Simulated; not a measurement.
**HfS2 (1T monolayer): band gap by G0W0 on PBEsol**

Wanted: the gap of HfS2 (1T monolayer) with a many-body correction, and the time that it takes.

Main program and level: unnamed code; PBEsol, then G0W0 on it, plane waves, PAW.

## Step 1: The starting structure

The cell holds 3 atoms: 1 Hf and 2 S. Cell: a = 3.576 Å, b = 3.576 Å, c = 29.000 Å, α = 90.0°, β = 90.0°, γ = 120.0°. Vacuum lies along c.

The structure was relaxed with PBEsol-D3(BJ). The runs that relaxed it are not among those shown. Spin-orbit coupling is left out unless a step names it. The default PAW set here is soft_2. Its files were made with PBE. The Coulomb interaction is cut off across the vacuum.

## Step 2: Bands along the symmetry lines

Levels along a band path and on the mesh show where this functional puts the band edges.

This step: DFT, PBEsol, plane waves, PAW.

Input file input.yaml:

```yaml
crystal:
  lattice:
    - [3.5756250498, 0.0, 0.0]
    - [-1.7878125249, 3.0965821275, 0.0]
    - [0.0, 0.0, 29.0]
  atoms:
    - { symbol: Hf, position: [0.0, 0.0, 0.5] }
    - { symbol: S, position: [0.3333333333, 0.6666666667, 0.5500600503] }
    - { symbol: S, position: [0.6666666667, 0.3333333333, 0.4499399497] }
  periodic: [true, true, false]
kpoints:
  mp_grid: { grid: [6, 6, 1] }
  band_path:
    path:
      - [0, 0, 0]
      - [0.5, 0, 0]
      - [0.3333333333333, 0.3333333333333, 0]
      - [0, 0, 0]
    npoints: 10
hamiltonian:
  xc: pbesol
scf:
  occupations: { method: fermi_dirac, width: 0.02 }
  n_extra_bands: 5
output:
  eigenvalues: true
  write_density: true
  write_potential: true
  elf: true
  volumetric_format: npy
```

The run is started by

```
dft run input.yaml --threads 4 --pin off --max-ram 17510MiB --backend cpu --events-out ev --progress --plain --runs-dir out
```

Numbers of over 12 decimals in the logs are rounded to 6 here.

Output:

```text
scf.n_extra_bands = 5 over 19 filled bands (N_el = 38.0): the run solves 24 bands
Engine: dft, aarch64-unknown-linux-gnu
Pseudopotentials: kind: paw
Pseudopotential: Hf, paw, valence charge 26, recommended cutoff 420 eV (normal), Hf.paw
Pseudopotential: S, paw, valence charge 6, recommended cutoff 420 eV (normal), S.paw
Functional definition: PBEsol
  exchange = pbesol_x
  correlation = pbesol_c
Crystal: 3 atoms, lattice volume = 321.094 Å³
Basis set: ecut = 420 eV, 6163 PW (Γ)
Bands: 24, of which v1, the nominal top of the filled ones, is band 19 counted from 1 (18 counted from 0)
Symmetry: 12 space group operations
Space group: P-3m1 (ITA 164), of the structure as read, at distance tolerance 6.8e-5 Å
k-points: 7 of 36
Non-local potential: Hf, projectors of the file, l = 0: 3, l = 1: 2, l = 2: 2, l = 3: 3
Non-local potential: S, projectors of the file, l = 0: 2, l = 1: 2, l = 2: 2
PAW form: soft (Blöchl's): semilocal exchange-correlation on the pseudo side does not see the compensation charge
PAW frozen core: Hf, regenerated for the run's functional, and the local potential with it (the file was generated under x = pbe(κ = 0.804, μ = 0.219515), c = pbe(β = 0.066725))
PAW frozen core: S, regenerated for the run's functional, and the local potential with it (the file was generated under x = pbe(κ = 0.804, μ = 0.219515), c = pbe(β = 0.066725))
PAW one-centre angular grid: Hf, 590 points (default); XC on 64 Gauss nodes
PAW one-centre angular grid: S, 110 points (default); XC on 64 Gauss nodes
Initial density: superposition of atomic densities (neutral atoms: chi_scale 0, normalization atom), corrected by the library's trained network
Initial wavefunctions: pseudopotential atomic-orbital guess
Functional: x = pbesol(κ = 0.804, μ = 0.123457), c = pbesol(β = 0.046)
SCF iter   1: F=—  HF=-17372.527655 eV  |F-HF|=—  |Δ(HF+E_count)|=         —  Δρ=2.33e-3  dr2=3.18e-2  ethr=1.77e-3  ⟨swp⟩=14.1  Hψ=1232  notcnv=0
preconditioner: auto → none  [insulator: Δε(μ)=0.937 eV  Ē_g=12.183 eV  σ=0.020 eV  W_gap=1.00  n_scr=16 (ndim 8)  ℏωp=11.4 eV  f_vac=0.778  D(μ)=0.00/eV (n_scr^D=0)  ε∞_Penn≈1.9]
SCF iter   2: F=—  HF=-17372.526791 eV  |F-HF|=—  |Δ(HF+E_count)|=   8.64e-4  Δρ=1.44e-3  dr2=2.40e-2  ethr=8.38e-5  ⟨swp⟩=4.9  Hψ=499  notcnv=0  defer=6
SCF iter   3: F=—  HF=-17372.521847 eV  |F-HF|=—  |Δ(HF+E_count)|=   4.94e-3  Δρ=5.14e-4  dr2=9.91e-4  ethr=6.31e-5  ⟨swp⟩=3.3  Hψ=284  notcnv=0  defer=6
SCF iter   4: F=—  HF=-17372.522260 eV  |F-HF|=—  |Δ(HF+E_count)|=   4.13e-4  Δρ=2.56e-4  dr2=1.07e-4  ethr=2.61e-6  ⟨swp⟩=3.1  Hψ=384  notcnv=0  defer=6
SCF iter   5: F=—  HF=-17372.522360 eV  |F-HF|=—  |Δ(HF+E_count)|=   1.00e-4  Δρ=1.23e-4  dr2=1.90e-5  ethr=2.81e-7  ⟨swp⟩=2.9  Hψ=351  notcnv=0  defer=6
SCF iter   6: F=—  HF=-17372.522453 eV  |F-HF|=—  |Δ(HF+E_count)|=   9.29e-5  Δρ=1.63e-5  dr2=7.41e-7  ethr=5.01e-8  ⟨swp⟩=3.6  Hψ=391  notcnv=0  defer=6
SCF iter   7: F=—  HF=-17372.522453 eV  |F-HF|=—  |Δ(HF+E_count)|=   3.76e-9  Δρ=7.06e-6  dr2=1.22e-7  ethr=2.63e-10  ⟨swp⟩=13.6  Hψ=920  notcnv=0
SCF iter   8: F=-17372.522453 eV  HF=-17372.522453 eV  |F-HF|=4.36e-8  |Δ(HF+E_count)|=   6.58e-8  Δρ=2.68e-6  dr2=1.62e-8  ethr=2.63e-10  ⟨swp⟩=4.1  Hψ=430  notcnv=0
SCF 1 converged in 8 iterations: F = -17372.522453 eV  dr2 = 1.62e-8
  greatest PAW one-centre occupation: 0.998 electrons in one spin orbital (limit 2), on the Hf atom at site 0 (counted from 0), in its partial waves of l = 3
NSCF: frozen V_eff on 31 k-points
WARN: The output density's exchange-correlation potential varies sharply where the density is thin. Do not read a vacuum level from v_tot or v_xc, or from such a field of the output density. On a cell that repeats whose density bears no net charge and no dipole along the vacuum's axis use v_es (v_loc + v_h of the components); under efield.dipole_correction with no amplitude use v_es + v_field, which holds any externa [...]
SCF converged after 8 iterations
Free energy (F): -17372.522453 eV
Harris-Foulkes:  -17372.522453 eV  (|F-HF|=4.36e-8)
Internal energy: -17372.522453 eV  (E = F + TS)
E sigma→0 (E₀):  -17372.522453 eV
Fermi energy:    -5.733292 eV
--- Per-component energies (eV) ---
  E_band       = -786.479927
  E_kinetic    = 635.655103
  E_local      = -78901.736518  (includes V_loc(G=0)·N_el)
  E_nonlocal   = -1180.700648
  E_hartree    = 38844.798676
  E_xc         = -489.861317
  E_vxc        = -440.518314  (∫ρ·V_xc dr)
  E_paw        = -7975.064588  (= ΣΔE_a)
  E_vpaw       = 1411.242921  (= ΣTr[D̂ρ^β])
  E_aug_tail   = 0.000002  (compensation charges beyond the density's cutoff)
  E_ewald      = 31693.011848
  E_core_change = 1.374990  (= ΣΔE_core)
  E_smearing   = -0.000000  (= −TS)
  E_closure    = -0.000000  (closes the sum)
  Σ components = -17372.522453   (vs F -17372.522453, Δ=0.00e0)
--- Band table (eV; the first three rows and the last of 7) ---
  k-point 0: bands = [... 15 lower, -8.9721, -7.2904, -6.2410, -6.2410, -4.3003, -4.3003, -3.5980, -0.9204, ... 1 higher]
  k-point 1: bands = [... 15 lower, -8.8178, -7.8692, -6.8781, -6.8482, -4.4614, -3.4678, -3.0401, -1.3830, ... 1 higher]
  k-point 2: bands = [... 15 lower, -8.9807, -8.7146, -7.3332, -7.2638, -5.0233, -2.5081, -2.2992, -0.4907, ... 1 higher]
  k-point 6: bands = [... 15 lower, -9.9088, -8.2722, -8.2722, -8.1825, -3.4911, -2.6817, -2.6817, -0.2840, ... 1 higher]
```

The job ended after 5.1 s (4 threads of Arm Neoverse N1, shared host; peak memory 0.57 GiB).

Numbers from this step:

```
filled bands                    : 19
gap                             : 1.024 eV
valence top at                  : Γ
conduction bottom at            : M
least direct gap                : 1.941 eV
cell height                     : 29.00 Å
thickness between outer atoms   : 2.903 Å
ionisation potential (top face) : 6.241 eV
electron affinity (top face)    : 5.217 eV
```

Over mesh and path the gap is 1.024 eV, from k = Γ to k = (0.500, 0.000, 0.000). The least direct gap found is 1.941 eV, at k = Γ. The program's warnings for this run: xc potential rough in thin density.

The electronic bands at the labelled points (eV, zero at the top of the highest nominally filled band):

```tsv
point	band 16	band 17	band 18	band 19	band 20	band 21	band 22	band 23
Γ	-2.73	-1.05	0.00	0.00	1.94	1.94	2.64	5.32
halfway	-2.60	-2.48	-0.96	-0.66	1.47	3.31	3.59	5.04
M	-2.56	-2.53	-1.43	-1.09	1.02	4.18	4.30	6.09
halfway	-2.59	-2.39	-2.05	-1.51	1.94	3.92	3.95	5.61
K	-3.67	-2.03	-2.03	-1.94	2.75	3.56	3.56	5.96
halfway	-2.93	-2.23	-1.71	-0.69	2.27	2.54	4.13	4.99
Γ	-2.73	-1.05	0.00	0.00	1.94	1.94	2.64	5.32
```

Electrostatic potential energy in the ca plane at fractional y = 0.000, with atoms of Hf within 0.2 Å of it. With pseudopotentials it is smooth inside the atoms' cores, unlike the true potential.

Values in eV, 5 rows by 16 columns, each cell a mean:
```
  0   0   0   0   0   0  -1  -6 -33 -33  -6  -1   0   0   0   0
  0   0   0   0   0   0  -1  -5 -12 -12  -5  -1   0   0   0   0
  0   0   0   0   0   0  -2  -7  -6  -6  -7  -2   0   0   0   0
  0   0   0   0   0   0  -1  -5 -17 -17  -5  -1   0   0   0   0
  0   0   0   0   0   0  -1  -7 -35 -35  -7  -1   0   0   0   0
```
Columns run along c (16.0 Å, from fractional 0.20 to 0.75 of the cell; values clipped at the 3rd and 97th percentile), rows up along a (3.6 Å). Atoms in or near the plane, at fractional coordinates: Hf at (0.50, 0.00).

Valence density in the ca plane at fractional y = 0.000, with atoms of Hf within 0.2 Å of it. It is the smooth field of the valence electrons, not physical close to the nuclei.

Ten steps, logarithmic in the rise over the least value, from '0' (0 e/Å³) to '9' (30 e/Å³), each cell a mean:
```
00000000000000000000014798620000000000000000
00000000000000000000012465311000000000000000
00000000000000000000111111111100000000000000
00000000000000000001111111111110000000000000
00000000000000000001111101111110000000000000
00000000000000000001111111111100000000000000
00000000000000000000111233211000000000000000
00000000000000000000013677510000000000000000
00000000000000000000014899620000000000000000
```
Columns run along c (16.0 Å, from fractional 0.20 to 0.75 of the cell), rows up along a (3.6 Å). Atoms in or near the plane, at fractional coordinates: Hf at (0.50, 0.00).

## Step 3: The quasiparticle correction

G0W0 replaces the xc potential by a self-energy built once from the orbitals of the start. Levels are corrected in the window of bands that the input names, at points of the mesh.

This step: G0W0 on PBEsol, plane waves, PAW.

input.yaml, the sections that differ from step 2:

```yaml
kpoints:
  mp_grid: { grid: [6, 6, 1] }
scf:
  occupations: { method: fixed }
  convergence: { dr2_threshold: 1.0e-10 }
gw:
  n_empty_bands: 473
  ecut_chi: 75.0
  qp_bands: [v2, c2]
  qp_kpoints: band_edges
  screening: { model: contour_deformation }
# crystal, hamiltonian: as in step 2
# output: removed
```

Output:

```text
[...]
Crystal: 3 atoms, lattice volume = 321.094 Å³
Basis set: ecut = 420 eV, 6163 PW (Γ)
Bands: 23, of which v1, the nominal top of the filled ones, is band 19 counted from 1 (18 counted from 0)
Symmetry: 12 space group operations
[...]
k-points: 7 of 36
[...]
SCF iter   1: F=—  HF=-17372.526769 eV  |F-HF|=—  |Δ(HF+E_count)|=         —  Δρ=2.30e-3  dr2=3.08e-2  ethr=1.77e-3  ⟨swp⟩=7.0  Hψ=853  notcnv=0  defer=13
[...]
SCF iter  10: F=-17372.522453 eV  HF=-17372.522453 eV  |F-HF|=9.09e-11  |Δ(HF+E_count)|=   1.16e-9  Δρ=4.61e-8  dr2=3.32e-12  ethr=1.00e-12  ⟨swp⟩=14.0  Hψ=1162  notcnv=0
SCF 1 converged in 10 iterations: F = -17372.522453 eV  dr2 = 3.32e-12
[...]
NSCF: frozen V_eff on 7 k-points
G₀W₀ screening: q 1/7
[... further progress lines ...]
SCF converged after 10 iterations
Free energy (F): -17372.522453 eV
[...]
Internal energy: -17372.522453 eV  (E = F + TS)
E sigma→0 (E₀):  -17372.522453 eV
Fermi energy:    -6.240961 eV
[...]
--- Band table (eV; the first three rows and the last of 7) ---
  k-point 0: bands = [... 15 lower, -8.9721, -7.2903, -6.2410, -6.2410, -4.3002, -4.3002, -3.5979, -0.9204]
  k-point 1: bands = [... 15 lower, -8.8178, -7.8692, -6.8781, -6.8482, -4.4614, -3.4677, -3.0400, -1.3829]
  k-point 2: bands = [... 15 lower, -8.9806, -8.7145, -7.3332, -7.2638, -5.0233, -2.5080, -2.2992, -0.4906]
  k-point 6: bands = [... 15 lower, -9.9087, -8.2722, -8.2722, -8.1825, -3.4910, -2.6816, -2.6816, -0.2840]
--- G₀W₀: contour deformation, 7 samples at zero and on the imaginary axis and 2 off it, 36 q-points, 473 empty bands' worth ---
  eigenvalues of the whole cell's RPA ε∞ on this k-mesh (on a slab, of 1 + 4πα/V) = 1.1563, 3.4698, 3.4698; static W/v taken at q = 0 is 0.501445
  bands read: the sum over 492 bands ends inside a degenerate multiplet in 1 slot, whose members it reads at an even weight; the widest, k=0: bands 492 to 493 (counted from 1) at 1/2 each
  gw.qp_kpoints: band_edges: 7 of 7 stored k-points solved, in 1 pass; an edge of the gap read off the rows below is read off those points alone
    ik  band        ε_KS         Σx   Σc(E_QP)       V_xc       Z   E_QP_lin       E_QP  E_QP is
     0    18     -6.2410   -18.6748     1.7455   -16.4399  0.7234    -6.7387    -6.7303  root
     0    19     -6.2410   -18.6748     1.7455   -16.4399  0.7234    -6.7387    -6.7303  root
     0    20     -4.3002   -10.8732    -4.4461   -16.1470  0.7285    -3.4425    -3.4725  root
     0    21     -4.3002   -10.8732    -4.4461   -16.1470  0.7285    -3.4425    -3.4725  root
     1    18     -6.8781   -18.1450     1.7043   -15.9625  0.7188    -7.3649    -7.3562  root
     1    19     -6.8482   -17.9276     2.1381   -15.2211  0.7110    -7.4300    -7.4166  root
     1    20     -4.4614   -10.5261    -4.1949   -15.4916  0.7295    -3.6655    -3.6907  root
     1    21     -3.4677   -11.3487    -4.6029   -16.7496  0.7113    -2.6415    -2.6698  root
     2    18     -7.3332   -18.4184     2.0919   -15.7841  0.7126    -7.8872    -7.8756  root
     2    19     -7.2638   -18.0548     2.2735   -15.2244  0.7025    -7.8345    -7.8207  root
     2    20     -5.0233   -10.1771    -3.8505   -14.7442  0.7336    -4.2868    -4.3067  root
     2    21     -2.5080   -11.4564    -5.2753   -17.5866  0.6984    -1.6209    -1.6531  root
     3    18     -7.6677   -18.0516     2.4678   -14.9883  0.6965    -8.2823    -8.2632  root
     3    19     -7.3265   -18.6674     2.2520   -15.8426  0.7125    -7.9124    -7.8993  root
     3    20     -5.2174   -10.3729    -3.6614   -14.7304  0.7329    -4.5033    -4.5213  root
     3    21     -2.0585   -11.9433    -5.6384   -18.4916  0.6942    -1.1067    -1.1485  root
     4    18     -7.9502   -17.9268     2.1090   -15.3346  0.6972    -8.4441    -8.4334  root
     4    19     -6.9294   -18.2599     2.2068   -15.5008  0.7084    -7.4945    -7.4817  root
     4    20     -3.9738   -10.4575    -4.5298   -15.7659  0.7179    -3.1684    -3.1953  root
     4    21     -3.7053   -10.7937    -4.0717   -15.5739  0.7203    -2.9741    -2.9968  root
     5    18     -8.3455   -18.2825     2.5380   -15.2164  0.6838    -8.8831    -8.8737  root
     5    19     -7.6130   -18.1999     2.4446   -15.1861  0.6980    -8.1987    -8.1822  root
     5    20     -4.2367   -10.7021    -4.0323   -15.4486  0.7228    -3.5000    -3.5225  root
     5    21     -2.7613   -10.8914    -4.9067   -16.5994  0.7027    -1.9353    -1.9599  root
     6    18     -8.2722   -18.4296     2.6661   -15.2455  0.6710    -8.7968    -8.7902  root
     6    19     -8.1825   -18.1999     2.7698   -14.8149  0.6923    -8.8168    -8.7978  root
     6    20     -3.4910   -10.3669    -4.8730   -16.0552  0.7205    -2.6433    -2.6757  root
     6    21     -2.6816   -10.9453    -4.9168   -16.6503  0.6981    -1.8665    -1.8933  root
```

Wall time 4.8 min (4 threads); peak memory 2.9 GiB; 19 min of CPU time.

Numbers from this step:

```yaml
bands_summed: 492
plane_waves_in_the_screening_matrix: 515
q_points_in_the_mesh: 36
g0w0_gap_over_the_corrected_points: 2.209 eV
k_of_the_valence_top: 0, 0, 0
k_of_the_conduction_bottom: 0, -0.5, 0
starting_gap_on_the_mesh: 1.024 eV
z_at_the_valence_top: 0.7234
z_at_the_conduction_bottom: 0.7329
least_direct_g0w0_gap_over_the_corrected_points: 3.258 eV
```

Over all 7 irreducible mesh points the G0W0 gap is 2.209 eV, from k = Γ to k = (0.000, -0.500, 0.000). The PBEsol gap of this run on the mesh is 1.024 eV. The two states that bound the G0W0 gap lie that far apart at the start, so the correction of the gap is 2.209 − 1.024 = +1.185 eV.

Labels follow the order of the start: v1 is the top filled band, c1 the lowest empty one; levels that stay degenerate share a row, the window can cut a multiplet, doubted levels are not marked in this list, bands outside the window were not corrected, and the list may be a part of the corrected levels. The levels before and after the correction (eV, zero at the valence-band top of each column):

```tsv
	conduction bottom	valence top
Kohn-Sham	1.02	0.00
G0W0	2.21	0.00
```

```tsv
	level	occupation	energy (eV)
Kohn-Sham	Γ v2-v1	2	0.000
Kohn-Sham	Γ c1-c2	0	1.941
Kohn-Sham	(0 -0.5 0) v2	2	-1.427
Kohn-Sham	(0 -0.5 0) v1	2	-1.086
Kohn-Sham	(0 -0.5 0) c1	0	1.024
Kohn-Sham	(0 -0.5 0) c2	0	4.183
G0W0	Γ v2-v1	2	0.000
G0W0	Γ c1-c2	0	3.258
G0W0	(0 -0.5 0) v2	2	-1.533
G0W0	(0 -0.5 0) v1	2	-1.169
G0W0	(0 -0.5 0) c1	0	2.209
G0W0	(0 -0.5 0) c2	0	5.582
```

The parts of the quasiparticle energy for the two states that bound the G0W0 gap, in eV on the run's own scale (QP = start + Σx + Σc − Vxc, with Σc at the quasiparticle energy):

```tsv
edge	k	band	start	Σx	Σc	Vxc	Z	QP
valence top	Γ	18	−6.241	−18.675	1.746	−16.440	0.723	−6.730
conduction bottom	(0.000, -0.500, 0.000)	20	−5.217	−10.373	−3.661	−14.730	0.733	−4.521
```

[end of part 1 of 2]

[Paths, hosts, dates, memory and timing lines, banners, echoed tables and standing remarks are left out of the program output.]

[Logs are printed without paths, hosts, clocks, repeated set-up lines and the standing remarks that a program may print on its own settings, such as how far it seeks lower states.]

[Runs of the session that timed out or met a known fault of the program may be left out.]

[Cells called generated may have been cut or substituted from an entry of the Crystallography Open Database or the Materials Project.]

[Hosts, paths, dates, database ids (printed as entryN), source tags and the programs' standing remarks are cut or masked in the printed files.]
